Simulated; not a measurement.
# Stack of 1T-NbS2 under 1T-PbCl2, unshifted in a perpendicular field, part 2 of 3

Wanted: the out-of-plane response of the stack of 1T-NbS2 under 1T-PbCl2, unshifted. A positive field points along +c.

Plane-wave DFT, r2SCAN-D4, built-in PAW.

So far. Step 2 (Relaxing the slab): The lattice constant a goes from 3.357 to 3.674 Å.

### Step 3. Atoms held, field 0

A sawtooth potential applies the field, turning back in the middle of the vacuum. With the dipole correction the typed value is the field outside the slab. The induced dipole is small, so the SCF threshold is tight.

The cell differs from the one that the last finished run ended in (c 49.569 → 27.583 Å).

input.yaml reads:

```yaml
crystal:
  lattice:
    - [3.6739529367, 0.0, 0.0]
    - [-1.8369764684, 3.1817365755, 0.0]
    - [0.0, 0.0, 27.5825883289]
  atoms:
    - { symbol: S, position: [0.6666666667, 0.3333333333, 0.3262928008], spin: 0.01 }
    - { symbol: Nb, position: [0.0, 0.0, 0.3764348786], spin: -0.66 }
    - { symbol: S, position: [0.3333333333, 0.6666666667, 0.4264241115], spin: 0.01 }
    - { symbol: Cl, position: [0.6666666667, 0.3333333333, 0.5367339697] }
    - { symbol: Pb, position: [0.0, 0.0, 0.6051880137] }
    - { symbol: Cl, position: [0.3333333333, 0.6666666667, 0.6737071992] }
magnetization:
  spin_polarized: true
kpoints:
  mp_grid: { grid: [18, 18, 1] }
  band_path:
    path: [[0, 0, 0], [0.5, 0, 0], [0.33333333, 0.33333333, 0], [0, 0, 0]]
    npoints: 16
hamiltonian:
  xc: r2scan
  dispersion: d4
scf:
  occupations: { method: fermi_dirac, width: 0.02585 }
  convergence: { dr2_threshold: 1.0e-10 }
efield:
  axis: 3
  dipole_correction: true
  ramp_position: 0.97
  ramp_width: 0.06
  amplitude: 0
output:
  dos: { projected: true, e_range: [-6, 5] }
  bader: true
  write_potential: true
  write_density: true
  volumetric_format: npy
  elf: true
```

The run is started by

```bash
> dft run input.yaml --threads 4 --pin off --max-ram 12288MiB --backend cpu --events-out ev --progress --plain --runs-dir out
```

Numbers of over 12 decimals in the logs are rounded to 6 here.

Output:

```text
[...]
Crystal: 6 atoms, lattice volume = 322.428 Å³
Basis set: ecut = 500 eV, 8249 PW (Γ), exchange–correlation on 108×108×864 points (64 copies of the dense FFT grid, shifted against one another)
Bands: 33, of which v1, the nominal top of the filled ones, is band 27 counted from 1 (26 counted from 0)
Symmetry: 6 space group operations
k-points: 37 of 324 (time reversal used)
[...]
Starting moments: Σ|m| = 0.68 μB on 3 of 6 sites
[...]
SCF iter   1: F=—  HF=-20468.159841 eV  |F-HF|=—  |Δ(HF+E_count)|=         —  Δρ=1.55e-2 (↑1.50e-2 ↓1.55e-2)  dr2=5.83e0  dr2_τ=5.25e-2  dr2_m=6.57e-3  M=-0.576 μB ∫|m|=0.633 μB  β_m=1.00  ethr=3.10e-3  p=0.000 e·Å  D=5.61e-9 V/Å  ΔV_dip=-0.00 eV  dr2_dipole=4.42e-5  V_vac-E_F(+/−)=5.08/5.08 eV  ⟨swp⟩=10.6  Hψ=13697  notcnv=0
[...]
efield: sawtooth ramp at fractional position 0.9700 (set: `efield.ramp_position`, or a place that a band, a saddle search or an elastic batch's reference lends), width 0.0600; the density the first Hamiltonian is built on has a dipole p = 0.000 e·Å; the dipole correction subtracts the counter field D = 5.61e-9 V/Å, which shifts the + side's vacuum level by -0.00 eV against the − side's; the planar-averaged density in the ramp window peaks in size at 6.7e-7 e/Å³
[...]
SCF iter   2: F=—  HF=-20468.599133 eV  |F-HF|=—  |Δ(HF+E_count)|=   4.39e-1  Δρ=9.96e-3 (↑9.96e-3 ↓9.27e-3)  dr2=1.81e0  dr2_τ=1.30e-2  dr2_m=2.01e-3  M=-0.649 μB ∫|m|=0.712 μB  β_m=1.00  ethr=3.10e-3  p=-0.019 e·Å  D=-1.08e-2 V/Å  ΔV_dip=0.30 eV  dr2_dipole=1.60e-3  V_vac-E_F(+/−)=5.36/5.06 eV  ⟨swp⟩=3.1  Hψ=4981  notcnv=0  defer=113  κ⁻¹=1.0e0(r=1)
[...]
SCF iter  19: F=-20470.092508 eV  HF=-20470.092508 eV  |F-HF|=3.35e-10  |Δ(HF+E_count)|=  4.77e-10  Δρ=5.84e-8 (↑4.07e-8 ↓5.84e-8)  dr2=8.94e-12  dr2_τ=4.90e-13  dr2_m=4.11e-12  M=-1.000 μB ∫|m|=1.151 μB  ethr=1.00e-12  p=0.006 e·Å  D=3.23e-3 V/Å  ΔV_dip=-0.09 eV  dr2_dipole=1.83e-14  V_vac-E_F(+/−)=5.56/5.65 eV  ⟨swp⟩=10.1  Hψ=7644  notcnv=0
SCF 1 converged in 19 iterations: F = -20470.092508 eV  dr2 = 8.94e-12
[...]
this state was not tested for a lower state beside it, because the mixer in use, unlike msr1, does not test its closes by its own steps (another_mixer; see scf.mixing.algorithm and scf.lower_state_search)
NSCF: frozen V_eff on 49 k-points
efield: sawtooth ramp at fractional position 0.9700 (kept from the solve that this one continues, or follows in the run), width 0.0600; the density the first Hamiltonian is built on has a dipole p = 0.006 e·Å; the dipole correction subtracts the counter field D = 3.23e-3 V/Å, which shifts the + side's vacuum level by -0.09 eV against the − side's; the planar-averaged density in the ramp window peaks in size at 5.6e-7 e/Å³
SCF converged after 19 iterations
Magnetization: -1.0000 μB (26.0000 up, 27.0000 down)
Absolute magnetization: 1.1508 μB (∫|ρ↑−ρ↓|, with the PAW one-centre terms)
[...]
Per-site moments (μB) at R_I (Å): [(0.0092664, 1.044540), (-0.661135, 1.043591), (0.00902799, 1.043591), (0.000284807, 1.171412), (-0.000134574, 1.171412), (-8.096079544744332e-5, 1.171904)]
Free energy (F): -20470.092508 eV
[...]
Internal energy: -20470.089848 eV  (E = F + TS)
E sigma→0 (E₀):  -20470.091178 eV
Entropy (-TS):   -0.002660 eV (-0.443 meV/atom)
Fermi energy:    0.179413 eV
Dipole field:    D = 0.003233 V/Å  (p = 0.005760 e·Å, saw-weighted, corrected)
Work function:   Φ+ = 5.5621 eV   Φ− = 5.6512 eV
Levels:          The Fermi level and band energies are counted from a zero that moves with the ramp; work functions are not
[...]
--- Band table (eV; the first three rows and the last of 74) ---
  k-point 0 ↑: bands = [... 23 lower, -1.4249, -1.0667, -1.0667, 0.5328, 0.5328, 1.9517, 2.7251, 4.1464, ... 2 higher]
  k-point 1 ↑: bands = [... 23 lower, -1.3933, -1.2806, -1.1755, 0.6044, 0.6587, 1.9845, 2.8326, 3.9905, ... 2 higher]
  k-point 2 ↑: bands = [... 23 lower, -1.7872, -1.4196, -1.2862, 0.7038, 0.9477, 2.0715, 3.1075, 3.6814, ... 2 higher]
  k-point 36 ↓: bands = [... 23 lower, -2.9983, -2.7258, -2.2783, 0.0825, 1.1162, 1.1233, 1.8251, 1.8687, ... 2 higher]
--- Bader charges: 6 sites ---
  site symbol  charge [e]  shift [e]    m [muB]
     0      S     -0.9551     0.0007    -0.0658
     1     Nb      1.9102     0.0015    -0.8667
     2      S     -0.9531     0.0007    -0.0665
     3     Cl     -0.6034     0.0000    -0.0006
     4     Pb      1.2036     0.0000    -0.0003
     5     Cl     -0.6023     0.0000    -0.0001
  estimated error of the sums over rays = 4.7e-4 e
```

Run time: 1.9 min. Hardware: 4 threads of Arm Neoverse V1, shared host; peak memory 2 GiB; 7.6 min of CPU time.

This step gave:

- energy at zero smearing: -20470.0912 eV
- total moment: -1.0000 μB
- site moments: 0.009266, -0.6611, 0.009028, 2.85e-4, -1.35e-4, -8.10e-5 μB
- work function, upper face: 5.562 eV
- work function, lower face: 5.651 eV
- dipole along the normal: 0.005760 e·Å
- step between the vacuum levels: -0.08917 eV

Running mean over a fixed 2.7 Å (it still follows the layers) of the planar mean; the ramp of the sawtooth is left out. The electron's electrostatic potential energy less the Fermi level by z:

```tsv
z (Å)	electron's electrostatic potential energy less the Fermi level (eV)
3.5	5.65
4.0	5.65
4.5	5.65
5.0	5.65
5.5	5.65
6.0	5.63
6.5	5.54
7.0	5.07
7.5	3.55
8.0	1.42
8.5	-1.02
9.0	-4.36
9.5	-7.65
10.0	-9.10
10.5	-9.31
11.0	-8.67
11.5	-6.30
12.0	-2.72
12.5	0.0112
13.0	1.57
13.5	1.70
14.0	0.790
14.5	-0.434
15.0	-2.77
15.5	-5.54
16.0	-6.97
16.5	-6.66
17.0	-6.79
17.5	-6.82
18.0	-4.96
18.5	-2.12
19.0	-0.0333
19.5	1.41
20.0	3.37
20.5	4.96
21.0	5.46
21.5	5.54
22.0	5.56
22.5	5.56
23.0	5.56
23.5	5.56
24.0	5.56
24.5	5.56
```

The density of states has structure finer than the step of the table below, so its rows give means over 0.25 eV, whole bins alone (the curve runs from -6 to 1.99 eV). Peaks (eV: height): total -5.010: 16.9, -4.460: 10.5, -4.400: 10.1, -4.040: 15.3, -3.960: 16.5, -3.350: 13.2, -2.440: 9.37; up -5.010: 7.53, -4.620: 5.09, -4.400: 6.56, -3.960: 10.8, -3.820: 5.43, -3.350: 8.91, 1.610: 6.66; down -5.010: 9.41, -4.460: 7.49, -4.040: 11.6, -3.930: 7.11, -3.660: 7.05, -3.520: 6.56, 0.670: 8.03.

The density of states by energy, zero at the Fermi level; means over each step; values in states/eV a cell:

```tsv
energy (eV)	total	up	down
-5.75	2.06	0.787	1.27
-5.50	2.99	1.40	1.58
-5.25	3.74	1.75	1.99
-5.00	8.17	3.93	4.25
-4.75	6.13	2.60	3.53
-4.50	8.22	4.19	4.03
-4.25	6.31	3.39	2.92
-4.00	11.1	5.20	5.86
-3.75	7.30	3.53	3.77
-3.50	7.32	3.15	4.17
-3.25	7.55	4.32	3.23
-3.00	2.68	1.53	1.15
-2.75	2.69	1.31	1.38
-2.50	5.67	2.81	2.86
-2.25	5.20	2.71	2.49
-2.00	3.72	1.90	1.82
-1.75	1.58	0.843	0.738
-1.50	2.48	1.35	1.14
-1.25	0.136	0.109	0.0265
-1.00	0	0	0
-0.75	0.143	0	0.143
-0.50	1.39	0	1.39
-0.25	1.71	0	1.71
0.00	1.03	0	1.03
0.25	0.595	0.299	0.297
0.50	2.32	1.54	0.773
0.75	4.29	1.40	2.89
1.00	5.48	1.97	3.51
1.25	2.85	1.46	1.39
1.50	3.20	2.25	0.949
1.75	2.93	2.51	0.418
```

Projected DOS per atom over height of the atomic layer and energy from the Fermi level. Layers: S Nb S Cl Pb Cl from below.

Values in states/eV, 22 rows by 6 columns, each cell a mean:
```
0.18 1.65 0.17 0.11 0.60 0.12
0.12 1.30 0.12 0.30 1.12 0.30
0.34 2.28 0.33 0.28 0.87 0.28
0.40 3.28 0.40 0.00 0.02 0.00
0.16 0.95 0.16 0.00 0.00 0.00
0.11 0.83 0.11 0.00 0.00 0.00
0.19 1.23 0.19 0.00 0.00 0.00
0.04 0.24 0.04 0.00 0.00 0.00
0.01 0.00 0.00 0.00 0.00 0.00
0.88 0.06 0.86 0.07 0.03 0.03
0.68 0.14 0.68 0.24 0.12 0.23
1.13 0.28 1.12 0.93 0.51 0.93
1.21 0.39 1.17 0.81 0.45 0.82
0.70 0.34 0.67 0.32 0.07 0.38
1.41 0.85 1.36 1.79 0.08 1.84
1.02 0.82 1.06 1.99 0.16 1.85
1.27 1.27 1.18 2.67 0.29 2.76
1.42 1.32 1.36 1.16 0.32 1.59
1.35 1.19 1.19 1.22 0.42 1.27
0.71 0.83 1.00 1.68 0.66 1.40
0.37 0.47 0.47 0.79 0.48 0.65
0.09 0.13 0.12 0.54 0.45 0.49
```
Columns: height of the atomic layer (Å) from 9 to 18.6 (not evenly spaced); rows upwards: energy from the Fermi level (eV) from -5.96 to 1.96.

Projected DOS per atom, spin up over height of the atomic layer and energy from the Fermi level. Layers: S Nb S Cl Pb Cl from below.

Values in states/eV, 22 rows by 6 columns, each cell a mean:
```
0.17 1.64 0.16 0.06 0.32 0.06
0.11 1.28 0.11 0.15 0.55 0.15
0.08 0.80 0.08 0.14 0.43 0.14
0.13 1.16 0.13 0.00 0.01 0.00
0.08 0.68 0.08 0.00 0.00 0.00
0.00 0.00 0.00 0.00 0.00 0.00
0.00 0.00 0.00 0.00 0.00 0.00
0.00 0.00 0.00 0.00 0.00 0.00
0.00 0.00 0.00 0.00 0.00 0.00
0.48 0.03 0.48 0.04 0.01 0.02
0.37 0.07 0.38 0.13 0.06 0.12
0.62 0.13 0.62 0.46 0.25 0.46
0.59 0.16 0.57 0.41 0.23 0.42
0.39 0.17 0.37 0.16 0.03 0.19
0.89 0.50 0.84 0.91 0.04 0.92
0.41 0.31 0.45 0.97 0.08 0.93
0.62 0.63 0.57 1.32 0.14 1.35
0.80 0.64 0.77 0.58 0.16 0.81
0.64 0.54 0.60 0.64 0.21 0.64
0.32 0.34 0.45 0.85 0.34 0.70
0.15 0.18 0.19 0.38 0.23 0.32
0.00 0.00 0.01 0.27 0.22 0.25
```
Columns: height of the atomic layer (Å) from 9 to 18.6 (not evenly spaced); rows upwards: energy from the Fermi level (eV) from -5.96 to 1.96.

Projected DOS per atom, spin down over height of the atomic layer and energy from the Fermi level. Layers: S Nb S Cl Pb Cl from below.

Ten even steps from '0' (0.00 states/eV) to '9' (2.11 states/eV), each cell a mean:
```
000010
000020
171020
191000
010000
030000
050000
010000
000000
101000
101000
202212
212111
101000
212404
222404
332606
232203
332202
122313
111111
000111
```
Columns: height of the atomic layer (Å) from 9 to 18.6 (not evenly spaced); rows upwards: energy from the Fermi level (eV) from -5.96 to 1.96.

Deep bands are left out, so band numbers here count from the lowest band kept and differ from the log's. The electronic bands at the labelled points (eV, zero at the Fermi level; # counts the bands kept):

```tsv
point	up #11	up #12	up #13	up #14	down #13	down #14	down #15	down #16
Γ	-1.25	-1.25	0.35	0.35	-0.73	-0.73	0.62	2.53
halfway	-2.08	-1.47	0.49	1.46	-0.48	0.57	1.14	2.10
M	-2.37	-2.23	0.27	0.93	-0.69	0.62	0.92	0.98
halfway	-2.53	-2.38	0.79	1.17	-0.19	0.75	0.91	1.17
K	-2.84	-2.45	1.05	1.62	-0.10	0.94	0.94	1.65
halfway	-2.05	-1.55	0.95	1.27	-0.12	0.55	1.12	2.04
Γ	-1.25	-1.25	0.35	0.35	-0.73	-0.73	0.62	2.53
```

Spin density in the ca plane at fractional y = 0.000, with atoms of Nb and Pb within 0.2 Å of it.

Values in e/Å³, 6 rows by 16 columns, each cell a mean:
```
 0.00  0.00  0.00  0.00  0.00  0.00  0.00 -0.05 -0.16 -0.15 -0.03  0.00  0.00  0.00  0.00  0.00
 0.00  0.00  0.00  0.00  0.00  0.00  0.00 -0.01 -0.05 -0.04 -0.01  0.00  0.00  0.00  0.00  0.00
 0.00  0.00  0.00  0.00  0.00  0.00  0.00  0.00 -0.01 -0.01  0.00  0.00  0.00  0.00  0.00  0.00
 0.00  0.00  0.00  0.00  0.00  0.00  0.00  0.00 -0.02 -0.01  0.00  0.00  0.00  0.00  0.00  0.00
 0.00  0.00  0.00  0.00  0.00  0.00  0.00 -0.02 -0.08 -0.07 -0.01  0.00  0.00  0.00  0.00  0.00
 0.00  0.00  0.00  0.00  0.00  0.00  0.00 -0.06 -0.19 -0.18 -0.03  0.00  0.00  0.00  0.00  0.00
```
Columns run along c (16.0 Å, from fractional 0.06 to 0.64 of the cell), rows up along a (3.7 Å). Atoms in or near the plane, at fractional coordinates: Nb at (0.38, 0.00), Pb at (0.61, 0.00).

Electrostatic potential energy in the ca plane at fractional y = 0.000, with atoms of Nb and Pb within 0.2 Å of it. With pseudopotentials it is smooth inside the atoms' cores, unlike the true potential.

Values in eV, 6 rows by 16 columns, each cell a mean:
```
  5  -2 -39 -31   2   5   5   2 -28 -37  -5   5   6   6   6   6
  5   1 -12  -8   2   5   5   2  -8 -16   0   4   6   6   6   6
  4   0   1   0   0   5   4   1   1   0   1   2   5   6   6   6
  4   0  -1  -1   1   5   4   1   0  -2   1   3   5   6   6   6
  5   1 -22 -16   2   5   5   2 -15 -27  -1   4   6   6   6   6
  5  -3 -41 -34   1   5   5   2 -30 -34  -7   5   6   6   6   6
```
Columns run along c (16.0 Å, from fractional 0.28 to 0.86 of the cell; values clipped at the 3rd and 97th percentile), rows up along a (3.7 Å). Atoms in or near the plane, at fractional coordinates: Nb at (0.38, 0.00), Pb at (0.61, 0.00).

ELF in the ca plane at fractional y = 0.000, with atoms of Nb and Pb within 0.2 Å of it. It is the smooth field of the valence electrons, not physical close to the nuclei.

Values, 6 rows by 16 columns, each cell a mean:
```
0.00 0.00 0.00 0.00 0.00 0.00 0.05 0.17 0.62 0.54 0.14 0.02 0.02 0.08 0.32 0.22
0.00 0.00 0.00 0.00 0.00 0.03 0.29 0.50 0.28 0.30 0.51 0.12 0.25 0.40 0.27 0.35
0.00 0.00 0.00 0.00 0.00 0.11 0.57 0.74 0.38 0.50 0.74 0.23 0.48 0.75 0.22 0.12
0.00 0.00 0.00 0.00 0.00 0.09 0.52 0.71 0.31 0.43 0.71 0.20 0.44 0.69 0.21 0.18
0.00 0.00 0.00 0.00 0.00 0.02 0.18 0.36 0.41 0.35 0.37 0.07 0.15 0.25 0.31 0.37
0.00 0.00 0.00 0.00 0.00 0.00 0.03 0.15 0.58 0.56 0.11 0.02 0.01 0.08 0.29 0.14
```
Columns run along c (16.0 Å, from fractional 0.06 to 0.64 of the cell), rows up along a (3.7 Å). Atoms in or near the plane, at fractional coordinates: Nb at (0.38, 0.00), Pb at (0.61, 0.00).

The work function of the upper face is 5.56 eV.

### Step 4. Single point, field 0.05 V/Å

input.yaml: that of step 3 with these lines changed.

```diff
@@ -30,6 +30,4 @@
   ramp_width: 0.06
-  amplitude: 0
+  amplitude: 0.05
 output:
-  dos: { projected: true, e_range: [-6, 5] }
-  bader: true
   write_potential: true
@@ -37,2 +35 @@
   volumetric_format: npy
-  elf: true
```

Output:

```text
[...]
Crystal: 6 atoms, lattice volume = 322.428 Å³
Basis set: ecut = 500 eV, 8249 PW (Γ), exchange–correlation on 108×108×864 points (64 copies of the dense FFT grid, shifted against one another)
Bands: 33, of which v1, the nominal top of the filled ones, is band 27 counted from 1 (26 counted from 0)
Symmetry: 6 space group operations
[...]
k-point 1 ↑: bands = [... 23 lower, -1.4188, -1.3208, -1.2178, 0.5623, 0.6165, 1.9430, 2.8641, 3.9482, ... 2 higher]
  k-point 2 ↑: bands = [... 23 lower, -1.8122, -1.4619, -1.3153, 0.6616, 0.9055, 2.0296, 3.1385, 3.6401, ... 2 higher]
  k-point 36 ↓: bands = [... 23 lower, -3.0310, -2.7639, -2.2501, 0.0403, 1.0763, 1.0808, 1.8554, 1.8998, ... 2 higher]
[key lines of the parts left out:]
SCF converged after 19 iterations
Magnetization: -1.0000 μB (26.0000 up, 27.0000 down)
Free energy (F): -20470.093573 eV
Fermi energy:    0.137203 eV
Dipole field:    D = 0.020668 V/Å  (p = 0.036828 e·Å, saw-weighted, corrected)
```

The job ended after 1.7 min (4 threads; peak memory 2 GiB; 6.9 min of CPU time).

The dipole is 0.0368 e·Å, 0.0311 e·Å from its value without field.

### Step 5. Single point, field -0.05 V/Å

input.yaml: that of step 4 with these lines changed.

```diff
@@ -30,3 +30,3 @@
   ramp_width: 0.06
-  amplitude: 0.05
+  amplitude: -0.05
 output:
```

Output:

```text
[...]
Crystal: 6 atoms, lattice volume = 322.428 Å³
Basis set: ecut = 500 eV, 8249 PW (Γ), exchange–correlation on 108×108×864 points (64 copies of the dense FFT grid, shifted against one another)
Bands: 33, of which v1, the nominal top of the filled ones, is band 27 counted from 1 (26 counted from 0)
Symmetry: 6 space group operations
[...]
k-point 1 ↑: bands = [... 23 lower, -1.3660, -1.2398, -1.1334, 0.6464, 0.7007, 2.0256, 2.8010, 4.0325, ... 2 higher]
  k-point 2 ↑: bands = [... 23 lower, -1.7551, -1.3775, -1.2548, 0.7458, 0.9897, 2.1133, 3.0761, 3.7226, ... 2 higher]
  k-point 36 ↓: bands = [... 23 lower, -2.9652, -2.6894, -2.3050, 0.1246, 1.1556, 1.1656, 1.7947, 1.8378, ... 2 higher]
[key lines of the parts left out:]
SCF converged after 19 iterations
Magnetization: -1.0000 μB (26.0000 up, 27.0000 down)
Free energy (F): -20470.092997 eV
Fermi energy:    0.221460 eV
Dipole field:    D = -0.014204 V/Å  (p = -0.025310 e·Å, saw-weighted, corrected)
```

The job ended after 1.8 min (4 threads; peak memory 2 GiB; 6.9 min of CPU time).

The dipole is -0.0253 e·Å, -0.0311 e·Å from its value without field.

### Step 6. Single point, field 0.1 V/Å

input.yaml: that of step 5 with these lines changed.

```diff
@@ -28,5 +28,5 @@
   dipole_correction: true
-  ramp_position: 0.97
-  ramp_width: 0.06
-  amplitude: -0.05
+  ramp_position: 0.9536
+  ramp_width: 0.0917
+  amplitude: 0.1
 output:
```

Output:

```text
[...]
Crystal: 6 atoms, lattice volume = 322.428 Å³
Basis set: ecut = 500 eV, 8249 PW (Γ), exchange–correlation on 108×108×864 points (64 copies of the dense FFT grid, shifted against one another)
Bands: 33, of which v1, the nominal top of the filled ones, is band 27 counted from 1 (26 counted from 0)
Symmetry: 6 space group operations
[...]
k-point 1 ↑: bands = [... 23 lower, -1.4417, -1.3588, -1.2594, 0.5209, 0.5752, 1.9021, 2.8966, 3.9067, ... 2 higher]
  k-point 2 ↑: bands = [... 23 lower, -1.8258, -1.5034, -1.3408, 0.6202, 0.8642, 1.9883, 3.1700, 3.5999, ... 2 higher]
  k-point 36 ↓: bands = [... 23 lower, -3.0623, -2.8022, -2.2201, -0.0011, 1.0370, 1.0389, 1.8866, 1.9320, ... 2 higher]
[key lines of the parts left out:]
SCF converged after 19 iterations
Magnetization: -1.0000 μB (26.0000 up, 27.0000 down)
Free energy (F): -20470.096191 eV
Fermi energy:    0.095788 eV
Dipole field:    D = 0.038104 V/Å  (p = 0.067896 e·Å, saw-weighted, corrected)
```

Run time: 1.7 min. Hardware: 4 threads; peak memory 2 GiB; 6.9 min of CPU time.

The dipole is 0.0679 e·Å, 0.0621 e·Å from its value without field.

### Step 7. Atoms held, field 0.2 V/Å

input.yaml: that of step 6 with these lines changed.

```diff
@@ -30,3 +30,3 @@
   ramp_width: 0.0917
-  amplitude: 0.1
+  amplitude: 0.2
 output:
```

Output:

```text
[...]
Crystal: 6 atoms, lattice volume = 322.428 Å³
Basis set: ecut = 500 eV, 8249 PW (Γ), exchange–correlation on 108×108×864 points (64 copies of the dense FFT grid, shifted against one another)
Bands: 33, of which v1, the nominal top of the filled ones, is band 27 counted from 1 (26 counted from 0)
Symmetry: 6 space group operations
[...]
k-point 1 ↑: bands = [... 23 lower, -1.4895, -1.4241, -1.3436, 0.4370, 0.4912, 1.8187, 2.9605, 3.8224, ... 2 higher]
  k-point 2 ↑: bands = [... 23 lower, -1.8319, -1.5876, -1.3812, 0.5362, 0.7802, 1.9042, 3.2292, 3.5204, ... 2 higher]
  k-point 36 ↓: bands = [... 23 lower, -3.1236, -2.8819, -2.1592, -0.0851, 0.9536, 0.9566, 1.9477, 1.9954, ... 2 higher]
[key lines of the parts left out:]
SCF converged after 21 iterations
Magnetization: -1.0000 μB (26.0000 up, 27.0000 down)
Free energy (F): -20470.106088 eV
Fermi energy:    0.011728 eV
Dipole field:    D = 0.072988 V/Å  (p = 0.130054 e·Å, saw-weighted, corrected)
```

Elapsed: 1.9 min, on 4 threads; peak memory 2 GiB.

The dipole is 0.130 e·Å, 0.124 e·Å from its value without field.

[end of part 2 of 3]

[Logs are printed without paths, hosts, clocks, repeated set-up lines and the standing remarks that a program may print on its own settings, such as how far it seeks lower states.]

[Hosts, paths, dates, database ids (printed as entryN), source tags and the programs' standing remarks are cut or masked in the printed files.]

[Maps of the electrostatic potential energy from the program leave out the sawtooth potential of an applied field or a dipole correction, so their vacuum need not be flat; planar profiles and work functions include it.]
